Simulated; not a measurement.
# 2H-MoSSe bilayer (2H stacking) in a perpendicular field, part 2 of 3

What dipole does a perpendicular field induce in the 2H-MoSSe bilayer (2H stacking), and does the gap follow? A positive field points along +c.

Plane-wave DFT, PBE-D3(BJ), built-in PAW.

So far. Step 2 (Relaxation): The lattice constant a goes from 3.250 to 3.214 Å.

## Step 3: Atoms held, field 0, start network

A sawtooth potential applies the field, turning back in the middle of the vacuum. With the dipole correction the typed value is the field outside the slab. The induced dipole is small, so the SCF threshold is tight.

The cell differs from the one that the last finished run ended in (c 50.636 → 27.458 Å).

File input.yaml:

```yaml
crystal:
  lattice:
    - [3.2142295534, 0.0, 0.0]
    - [-1.6071147767, 2.7836044468, 0.0]
    - [0.0, 0.0, 27.4580183057]
  atoms:
    - { symbol: Se, position: [0.3333333333, 0.6666666667, 0.327773108] }
    - { symbol: Mo, position: [0.0, 0.0, 0.390034103] }
    - { symbol: S, position: [0.3333333333, 0.6666666667, 0.4458578276] }
    - { symbol: Se, position: [0.0, 0.0, 0.554118442] }
    - { symbol: Mo, position: [0.3333333333, 0.6666666667, 0.6163593683] }
    - { symbol: S, position: [0.0, 0.0, 0.672226892] }
kpoints:
  mp_grid: { grid: [18, 18, 1] }
  band_path:
    path: [[0, 0, 0], [0.5, 0, 0], [0.33333333, 0.33333333, 0], [0, 0, 0]]
    npoints: 16
hamiltonian:
  xc: pbe
  dispersion: d3bj
scf:
  occupations: { method: fermi_dirac, width: 0.02585 }
  convergence: { dr2_threshold: 1.0e-10 }
efield:
  axis: 3
  dipole_correction: true
  ramp_position: 0.97
  ramp_width: 0.06
  amplitude: 0
output:
  dos: { projected: true, e_range: [-6, 5] }
  write_potential: true
  write_density: true
  volumetric_format: npy
  elf: true
```

On the command line:

```bash
$ dft run input.yaml --threads 4 --pin off --max-ram 8192MiB --backend cpu --events-out ev --progress --plain --runs-dir out
```

Numbers of over 12 decimals in the logs are rounded to 6 here.

The log of the run:

```text
[...]
Crystal: 6 atoms, lattice volume = 245.671 Å³
Basis set: ecut = 420 eV, 4867 PW (Γ)
Bands: 44, of which v1, the nominal top of the filled ones, is band 36 counted from 1 (35 counted from 0)
Symmetry: 6 space group operations
[...]
k-points: 37 of 324 (time reversal used)
[...]
SCF iter   1: F=—  HF=-22661.275035 eV  |F-HF|=—  |Δ(HF+E_count)|=         —  Δρ=4.49e-3  dr2=2.12e-1  ethr=1.77e-3  p=-0.079 e·Å  D=-5.85e-2 V/Å  ΔV_dip=1.61 eV  dr2_dipole=2.25e-2  V_vac-E_F(+/−)=5.39/3.79 eV  ⟨swp⟩=10.7  Hψ=7509  notcnv=0  defer=6
efield: sawtooth ramp at fractional position 0.9700 (set: `efield.ramp_position`, or a place that a band, a saddle search or an elastic batch's reference lends), width 0.0600; the density the first Hamiltonian is built on has a dipole p = -0.079 e·Å; the dipole correction subtracts the counter field D = -5.85e-2 V/Å, which shifts the + side's vacuum level by +1.61 eV against the − side's; the planar-averaged density in the ramp window peaks in size at 2.4e-5 e/Å³
[...]
SCF iter   2: F=—  HF=-22661.273790 eV  |F-HF|=—  |Δ(HF+E_count)|=   1.25e-3  Δρ=3.05e-3  dr2=1.08e-1  ethr=2.95e-4  p=-0.048 e·Å  D=-3.54e-2 V/Å  ΔV_dip=0.97 eV  dr2_dipole=2.49e-2  V_vac-E_F(+/−)=5.29/4.32 eV  ⟨swp⟩=3.1  Hψ=2619  notcnv=0  defer=87
[...]
SCF iter  14: F=-22661.267109 eV  HF=-22661.267109 eV  |F-HF|=2.91e-11  |Δ(HF+E_count)|=  1.82e-11  Δρ=4.70e-8  dr2=1.27e-11  ethr=1.00e-12  p=-0.069 e·Å  D=-5.12e-2 V/Å  ΔV_dip=1.41 eV  dr2_dipole=4.97e-13  V_vac-E_F(+/−)=5.43/4.03 eV  ⟨swp⟩=2.0  Hψ=3034  notcnv=0
SCF 1 converged in 14 iterations: F = -22661.267109 eV  dr2 = 1.27e-11
[...]
NSCF: frozen V_eff on 49 k-points
efield: sawtooth ramp at fractional position 0.9700 (kept from the solve that this one continues, or follows in the run), width 0.0600; the density the first Hamiltonian is built on has a dipole p = -0.069 e·Å; the dipole correction subtracts the counter field D = -5.12e-2 V/Å, which shifts the + side's vacuum level by +1.41 eV against the − side's; the planar-averaged density in the ramp window peaks in size at 9.5e-6 e/Å³
WARN: The output density's exchange-correlation potential varies sharply where the density is thin. Do not read a vacuum level from v_tot or v_xc, or from such a field of the output density. On a cell that repeats whose density bears no net charge and no dipole along the vacuum's axis use v_es (v_loc + v_h of the components); under efield.dipole_correction with no amplitude use v_es + v_field, which holds any externa [...]
SCF converged after 14 iterations
Free energy (F): -22661.267109 eV
[...]
Internal energy: -22661.267109 eV  (E = F + TS)
E sigma→0 (E₀):  -22661.267109 eV
Fermi energy:    3.070106 eV
Dipole field:    D = -0.051171 V/Å  (p = -0.069474 e·Å, saw-weighted, corrected)
Work function:   Φ+ = 5.4310 eV   Φ− = 4.0259 eV
Levels:          The Fermi level and band energies are counted from a zero that moves with the ramp; work functions are not
[...]
--- Band table (eV; the first three rows and the last of 37) ---
  k-point 0: bands = [... 32 lower, 1.3580, 1.3580, 2.0356, 2.6593, 4.7197, 4.7197, 5.0779, 5.0779, ... 4 higher]
  k-point 1: bands = [... 32 lower, 1.2924, 1.3470, 2.0608, 2.6053, 4.6528, 4.7685, 4.8849, 5.0388, ... 4 higher]
  k-point 2: bands = [... 32 lower, 1.1311, 1.3192, 2.0394, 2.4421, 4.4014, 4.6026, 4.7460, 5.0817, ... 4 higher]
  k-point 36: bands = [... 32 lower, -0.1280, 0.3639, 1.8459, 2.4881, 3.5363, 4.1804, 4.5289, 5.2284, ... 4 higher]
```

It took 38 s on 4 threads of Intel Xeon at 2.50GHz (Skylake/Cascade Lake), shared host; peak memory 0.87 GiB.

The column dr2 measures how far the density is from self-consistency, as an energy; F and HF (Harris–Foulkes) agree once it is small.

This step gave:

| Item | Value |
| --- | --- |
| dipole along the normal | -0.06947 e·Å |
| gap along the path | 0.8710 eV |
| smallest direct gap along the path | 1.048 eV |
| step between the vacuum levels | 1.405 eV |
| ionisation energy, upper face | 5.842 eV |
| electron affinity, upper face | 4.971 eV |
| ionisation energy, lower face | 4.437 eV |
| gap, the smaller of path and mesh | 0.8710 eV |

Running mean over a fixed 2.7 Å (it still follows the layers) of the planar mean; the ramp of the sawtooth is left out. Electron's electrostatic potential energy less the Fermi level against z:

z (Å), electron's electrostatic potential energy less the Fermi level (eV) and a bar from the least value:
```
      3.5        4.0 ############################
      4.0        4.0 ############################
      4.5        4.0 ############################
      5.0        4.0 ############################
      5.5        4.0 ###########################
      6.0        4.0 ###########################
      6.5        3.8 ###########################
      7.0        3.0 ##########################
      7.5        1.3 #######################
      8.0       -0.6 ###################
      8.5       -2.6 ################
      9.0       -5.1 ###########
      9.5       -8.8 #####
     10.0      -10.8 #
     10.5      -11.1 #
     11.0      -11.5 
     11.5      -11.2 #
     12.0       -8.2 ######
     12.5       -4.3 #############
     13.0       -2.1 #################
     13.5       -1.1 ##################
     14.0       -0.7 ###################
     14.5       -1.4 ##################
     15.0       -3.3 ###############
     15.5       -6.6 #########
     16.0       -9.6 ###
     16.5      -10.4 ##
     17.0      -10.7 #
     17.5      -10.9 #
     18.0       -9.1 ####
     18.5       -5.1 ###########
     19.0       -1.9 #################
     19.5        0.5 #####################
     20.0        2.9 ##########################
     20.5        4.7 #############################
     21.0        5.3 ##############################
     21.5        5.4 ##############################
     22.0        5.4 ##############################
     22.5        5.4 ##############################
     23.0        5.4 ##############################
     23.5        5.4 ##############################
     24.0        5.4 ##############################
```

The density of states has structure finer than the step of the table below, so its rows give means over 0.2 eV, whole bins alone (the curve runs from -6 to 2.3 eV). Peaks (eV: height): -4.21: 11.3, -3.66: 9.60, -2.53: 9.88, -1.78: 8.99, 1.36: 10.9, 1.61: 10.3, 1.97: 11.6.

Table of density of states by energy, zero at the Fermi level of the run, which the smearing sets inside the gap; means over each step:

energy (eV), density of states (states/eV a cell) and a bar:
```
     -5.8        3.9 ###############
     -5.6        5.0 ###################
     -5.4        4.9 ##################
     -5.2        3.1 ############
     -5.0        5.5 ####################
     -4.8        2.9 ###########
     -4.6        5.1 ###################
     -4.4        6.0 #######################
     -4.2        7.2 ###########################
     -4.0        3.8 ##############
     -3.8        4.2 ################
     -3.6        7.1 ###########################
     -3.4        3.8 ##############
     -3.2        4.3 ################
     -3.0        5.1 ###################
     -2.8        6.0 ######################
     -2.6        5.0 ###################
     -2.4        5.2 ####################
     -2.2        6.2 #######################
     -2.0        4.5 #################
     -1.8        6.5 ########################
     -1.6        3.4 #############
     -1.4        2.9 ###########
     -1.2        4.2 ################
     -1.0        3.7 ##############
     -0.8        1.9 #######
     -0.6        0.8 ###
     -0.4        0.2 #
     -0.2        0.0 
      0.0        0.0 
      0.2        0.0 
      0.4        0.3 #
      0.6        3.0 ###########
      0.8        4.1 ###############
      1.0        3.3 ############
      1.2        6.8 #########################
      1.4        7.5 ############################
      1.6        6.1 #######################
      1.8        5.9 ######################
      2.0        8.0 ##############################
      2.2        4.6 #################
```

Projected DOS per atom over height of the atomic layer and energy from the Fermi level. Layers: Se Mo S Se Mo S from below.

Values in states/eV, 22 rows by 6 columns, each cell a mean:
```
0.52 1.04 0.49 0.75 2.66 0.94
0.43 1.38 0.72 0.55 2.42 0.46
0.78 2.89 0.74 0.51 1.60 0.26
0.62 2.30 0.34 0.07 0.18 0.03
0.57 1.51 0.27 0.05 0.11 0.02
0.00 0.00 0.00 0.00 0.00 0.00
0.00 0.00 0.00 0.00 0.00 0.00
0.00 0.03 0.03 0.08 0.40 0.09
0.01 0.11 0.10 0.38 1.58 0.61
0.10 0.61 0.20 0.51 1.36 0.69
0.43 1.81 0.62 0.96 0.78 0.51
0.45 0.88 0.44 1.15 0.98 0.87
1.25 0.93 0.65 1.25 0.72 1.00
1.26 1.09 0.90 0.50 0.83 0.70
0.99 0.57 0.85 0.45 0.81 0.64
0.54 0.92 0.81 0.97 1.36 1.39
0.49 0.87 0.73 0.55 0.63 0.71
0.85 1.09 1.07 1.03 1.17 1.44
0.81 0.75 0.81 0.52 0.41 0.45
1.07 1.06 1.22 0.35 0.34 0.44
0.53 0.46 0.53 0.92 1.17 1.30
0.45 0.34 0.42 0.98 0.80 0.55
```
Columns: height of the atomic layer (Å) from 9 to 18.5 (not evenly spaced); rows upwards: energy from the Fermi level (eV) from -5.96 to 2.23.

The electronic bands at the labelled points (eV, zero at the Fermi level of the run, which the smearing sets inside the gap):

```tsv
point	band 33	band 34	band 35	band 36	band 37	band 38	band 39	band 40
Γ	-1.71	-1.71	-1.03	-0.41	1.65	1.65	2.01	2.01
halfway	-2.09	-1.95	-1.79	-1.26	0.71	1.16	1.36	1.82
M	-1.91	-1.88	-1.25	-1.22	0.98	1.36	1.62	2.05
halfway	-2.83	-2.49	-1.46	-0.81	0.85	1.47	1.68	1.97
K	-3.20	-2.71	-1.22	-0.58	0.47	1.11	1.46	2.16
halfway	-2.33	-1.82	-1.74	-1.17	0.46	1.07	1.16	1.65
Γ	-1.71	-1.71	-1.03	-0.41	1.65	1.65	2.01	2.01
```

ELF in the ca plane at fractional y = 0.667, with atoms of Se and S and Mo within 0.2 Å of it. It is the smooth field of the valence electrons, not physical close to the nuclei.

Values, 5 rows by 16 columns, each cell a mean:
```
0.00 0.00 0.00 0.00 0.00 0.02 0.15 0.30 0.22 0.24 0.25 0.09 0.43 0.71 0.50 0.30
0.00 0.00 0.00 0.00 0.01 0.16 0.51 0.59 0.29 0.28 0.60 0.35 0.30 0.64 0.40 0.28
0.00 0.00 0.00 0.00 0.06 0.55 0.84 0.57 0.46 0.47 0.59 0.80 0.09 0.27 0.41 0.64
0.00 0.00 0.00 0.00 0.09 0.62 0.84 0.41 0.47 0.49 0.38 0.85 0.09 0.19 0.47 0.62
0.00 0.00 0.00 0.00 0.02 0.32 0.72 0.71 0.37 0.36 0.76 0.57 0.20 0.52 0.36 0.41
```
Columns run along c (16.0 Å, from fractional 0.07 to 0.65 of the cell), rows up along a (3.2 Å). Atoms in or near the plane, at fractional coordinates: Se at (0.33, 0.33), S at (0.45, 0.33), Mo at (0.62, 0.33).

Valence density in the ca plane at fractional y = 0.667, with atoms of Se and S and Mo within 0.2 Å of it. It is the smooth field of the valence electrons, not physical close to the nuclei.

Ten steps, logarithmic in the rise over the least value, from '0' (0 e/Å³) to '9' (25 e/Å³), each cell a mean:
```
00000000000000000001111222211100000122211111
00000000000000000001111222211100000122211111
00000000000000000012221122222211000112212222
00000000000000000135542111233332000011124554
00000000000000001258963111233232100001135666
00000000000000001259973111232232100001135676
00000000000000000135642111233332100011124564
00000000000000000112222122222211000112212332
```
Columns run along c (16.0 Å, from fractional 0.07 to 0.65 of the cell), rows up along a (3.2 Å). Atoms in or near the plane, at fractional coordinates: Se at (0.33, 0.33), S at (0.45, 0.33), Mo at (0.62, 0.33).

Electrostatic potential energy in the ca plane at fractional y = 0.667, with atoms of Se and S and Mo within 0.2 Å of it. With pseudopotentials it is smooth inside the atoms' cores, unlike the true potential.

Values in eV, 5 rows by 16 columns, each cell a mean:
```
  8   8   8   8   7   7   6   3  -7  -9   4   6   5  -7   1   2
  8   8   8   8   7   7   3  -4  -3  -4  -1   5   5  -2  -2  -7
  8   8   8   8   7   7  -7 -13  -3  -3 -30  -6   7   4 -19 -40
  8   8   8   8   7   7  -8  -9  -5  -4 -32 -10   7   5 -24 -43
  8   8   8   8   7   7  -1 -11  -2  -2 -12   2   6   1  -7 -21
```
Columns run along c (16.0 Å, from fractional 0.07 to 0.65 of the cell; values clipped at the 3rd and 97th percentile), rows up along a (3.2 Å). Atoms in or near the plane, at fractional coordinates: Se at (0.33, 0.33), S at (0.45, 0.33), Mo at (0.62, 0.33).

The gap is 0.87 eV, with the valence edge 5.84 eV and the conduction edge 4.97 eV under the upper vacuum level.

## Step 4: Single point, field 0.05 V/Å

Changes to input.yaml since step 3:

```diff
@@ -28,5 +28,4 @@
   ramp_width: 0.06
-  amplitude: 0
+  amplitude: 0.05
 output:
-  dos: { projected: true, e_range: [-6, 5] }
   write_potential: true
@@ -34,2 +33 @@
   volumetric_format: npy
-  elf: true
```

The log of the run:

```text
[...]
Crystal: 6 atoms, lattice volume = 245.671 Å³
Basis set: ecut = 420 eV, 4867 PW (Γ)
Bands: 44, of which v1, the nominal top of the filled ones, is band 36 counted from 1 (35 counted from 0)
Symmetry: 6 space group operations
[...]
k-points: 37 of 324 (time reversal used)
[...]
k-point 0: bands = [... 32 lower, 1.3746, 1.3746, 2.0364, 2.6681, 4.6997, 4.6997, 5.0542, 5.0542, ... 4 higher]
  k-point 1: bands = [... 32 lower, 1.3089, 1.3583, 2.0628, 2.6150, 4.6323, 4.7491, 4.8609, 5.0146, ... 4 higher]
  k-point 2: bands = [... 32 lower, 1.1474, 1.3229, 2.0396, 2.4560, 4.3758, 4.5842, 4.7259, 5.0585, ... 4 higher]
  k-point 36: bands = [... 32 lower, -0.1325, 0.3808, 1.8240, 2.5044, 3.5145, 4.1972, 4.5120, 5.2061, ... 4 higher]
[key lines of the parts left out:]
SCF converged after 15 iterations
Free energy (F): -22661.264303 eV
Fermi energy:    3.064519 eV
Dipole field:    D = -0.031487 V/Å  (p = -0.042748 e·Å, saw-weighted, corrected)
```

Run time: 38 s. Hardware: 4 threads; peak memory 0.84 GiB; 2.4 min of CPU time.

The dipole is -0.0427 e·Å, 0.0267 e·Å from its value without field, and the gap 0.842 eV.

## Step 5: Atoms held, field -0.05 V/Å

Changes to input.yaml since step 4:

```diff
@@ -28,3 +28,3 @@
   ramp_width: 0.06
-  amplitude: 0.05
+  amplitude: -0.05
 output:
```

The log of the run:

```text
[...]
Crystal: 6 atoms, lattice volume = 245.671 Å³
Basis set: ecut = 420 eV, 4867 PW (Γ)
Bands: 44, of which v1, the nominal top of the filled ones, is band 36 counted from 1 (35 counted from 0)
Symmetry: 6 space group operations
[...]
k-points: 37 of 324 (time reversal used)
[...]
k-point 0: bands = [... 32 lower, 1.3411, 1.3411, 2.0341, 2.6510, 4.7395, 4.7395, 5.1015, 5.1015, ... 4 higher]
  k-point 1: bands = [... 32 lower, 1.2755, 1.3354, 2.0582, 2.5962, 4.6732, 4.7879, 4.9087, 5.0629, ... 4 higher]
  k-point 2: bands = [... 32 lower, 1.1146, 1.3152, 2.0387, 2.4288, 4.4267, 4.6209, 4.7660, 5.1048, ... 4 higher]
  k-point 36: bands = [... 32 lower, -0.1222, 0.3469, 1.8676, 2.4716, 3.5581, 4.1634, 4.5454, 5.2507, ... 4 higher]
[key lines of the parts left out:]
SCF converged after 15 iterations
Free energy (F): -22661.271251 eV
Fermi energy:    3.075776 eV
Dipole field:    D = -0.070846 V/Å  (p = -0.096185 e·Å, saw-weighted, corrected)
```

Wall time 36 s (4 threads); peak memory 0.85 GiB.

The dipole is -0.0962 e·Å, -0.0267 e·Å from its value without field, and the gap 0.899 eV.

## Step 6: Single point, field 0.1 V/Å

Changes to input.yaml since step 5:

```diff
@@ -26,5 +26,5 @@
   dipole_correction: true
-  ramp_position: 0.97
-  ramp_width: 0.06
-  amplitude: -0.05
+  ramp_position: 0.9545
+  ramp_width: 0.0856
+  amplitude: 0.1
 output:
```

The log of the run:

```text
[...]
Crystal: 6 atoms, lattice volume = 245.671 Å³
Basis set: ecut = 420 eV, 4867 PW (Γ)
Bands: 44, of which v1, the nominal top of the filled ones, is band 36 counted from 1 (35 counted from 0)
Symmetry: 6 space group operations
[...]
k-points: 37 of 324 (time reversal used)
[...]
k-point 0: bands = [... 32 lower, 1.3993, 1.3993, 2.0448, 2.6859, 4.6879, 4.6879, 5.0387, 5.0387, ... 4 higher]
  k-point 1: bands = [... 32 lower, 1.3335, 1.3776, 2.0725, 2.6337, 4.6199, 4.7378, 4.8452, 4.9986, ... 4 higher]
  k-point 2: bands = [... 32 lower, 1.1717, 1.3344, 2.0477, 2.4788, 4.3584, 4.5739, 4.7140, 5.0435, ... 4 higher]
  k-point 36: bands = [... 32 lower, -0.1273, 0.4058, 1.8103, 2.5287, 3.5008, 4.2219, 4.5028, 5.1919, ... 4 higher]
[key lines of the parts left out:]
SCF converged after 15 iterations
Free energy (F): -22661.262834 eV
Fermi energy:    3.067304 eV
Dipole field:    D = -0.011797 V/Å  (p = -0.016016 e·Å, saw-weighted, corrected)
```

Elapsed: 38 s, on 4 threads; peak memory 0.84 GiB.

The dipole is -0.0160 e·Å, 0.0535 e·Å from its value without field, and the gap 0.811 eV.

## Step 7: Single point, field -0.1 V/Å

Changes to input.yaml since step 6:

```diff
@@ -28,3 +28,3 @@
   ramp_width: 0.0856
-  amplitude: 0.1
+  amplitude: -0.1
 output:
```

The log of the run:

```text
[...]
Crystal: 6 atoms, lattice volume = 245.671 Å³
Basis set: ecut = 420 eV, 4867 PW (Γ)
Bands: 44, of which v1, the nominal top of the filled ones, is band 36 counted from 1 (35 counted from 0)
Symmetry: 6 space group operations
[...]
k-points: 37 of 324 (time reversal used)
[...]
k-point 0: bands = [... 32 lower, 1.3232, 1.3232, 2.0312, 2.6427, 4.7585, 4.7585, 5.1242, 5.1242, ... 4 higher]
  k-point 1: bands = [... 32 lower, 1.2577, 1.3228, 2.0541, 2.5872, 4.6928, 4.8063, 4.9317, 5.0862, ... 4 higher]
  k-point 2: bands = [... 32 lower, 1.0971, 1.3102, 2.0367, 2.4155, 4.4512, 4.6382, 4.7850, 5.0901, ... 4 higher]
  k-point 36: bands = [... 32 lower, -0.1158, 0.3290, 1.8885, 2.4541, 3.5791, 4.1455, 4.5605, 5.2721, ... 4 higher]
[key lines of the parts left out:]
SCF converged after 16 iterations
Free energy (F): -22661.276728 eV
Fermi energy:    3.080822 eV
Dipole field:    D = -0.090518 V/Å  (p = -0.122892 e·Å, saw-weighted, corrected)
```

It took 41 s on 4 threads; peak memory 0.83 GiB.

The dipole is -0.123 e·Å, -0.0534 e·Å from its value without field, and the gap 0.925 eV.

## Step 8: Single point, field 0.2 V/Å

Changes to input.yaml since step 7:

```diff
@@ -28,3 +28,3 @@
   ramp_width: 0.0856
-  amplitude: -0.1
+  amplitude: 0.2
 output:
```

The log of the run:

```text
[...]
Crystal: 6 atoms, lattice volume = 245.671 Å³
Basis set: ecut = 420 eV, 4867 PW (Γ)
Bands: 44, of which v1, the nominal top of the filled ones, is band 36 counted from 1 (35 counted from 0)
Symmetry: 6 space group operations
[...]
k-points: 37 of 324 (time reversal used)
[...]
k-point 0: bands = [... 32 lower, 1.4358, 1.4358, 2.0477, 2.7108, 4.6519, 4.6519, 4.9953, 4.9953, ... 4 higher]
  k-point 1: bands = [... 32 lower, 1.3698, 1.4032, 2.0782, 2.6605, 4.5825, 4.7028, 4.8012, 4.9543, ... 4 higher]
  k-point 2: bands = [... 32 lower, 1.2074, 1.3441, 2.0510, 2.5134, 4.3108, 4.5407, 4.6775, 5.0012, ... 4 higher]
  k-point 36: bands = [... 32 lower, -0.1249, 0.4433, 1.7706, 2.5645, 3.4612, 4.2584, 4.4711, 5.1513, ... 4 higher]
[key lines of the parts left out:]
SCF converged after 17 iterations
Free energy (F): -22661.263907 eV
Fermi energy:    3.061011 eV
Dipole field:    D = 0.027623 V/Å  (p = 0.037503 e·Å, saw-weighted, corrected)
```

Run time: 40 s. Hardware: 4 threads; peak memory 0.84 GiB; 2.5 min of CPU time.

The dipole is 0.0375 e·Å, 0.107 e·Å from its value without field, and the gap 0.748 eV.

[end of part 2 of 3]

[Logs are printed without paths, hosts, clocks, repeated set-up lines and the standing remarks that a program may print on its own settings, such as how far it seeks lower states.]

[Hosts, paths, dates, database ids (printed as entryN), source tags and the programs' standing remarks are cut or masked in the printed files.]

[Maps of the electrostatic potential energy from the program leave out the sawtooth potential of an applied field or a dipole correction, so their vacuum need not be flat; planar profiles and work functions include it.]

[The density of states shown here was stored with 400 of the rows of the run's finer table, so its peaks can read low, often by over a quarter, or be missed, and its means over a window can be off by a tenth or more.]
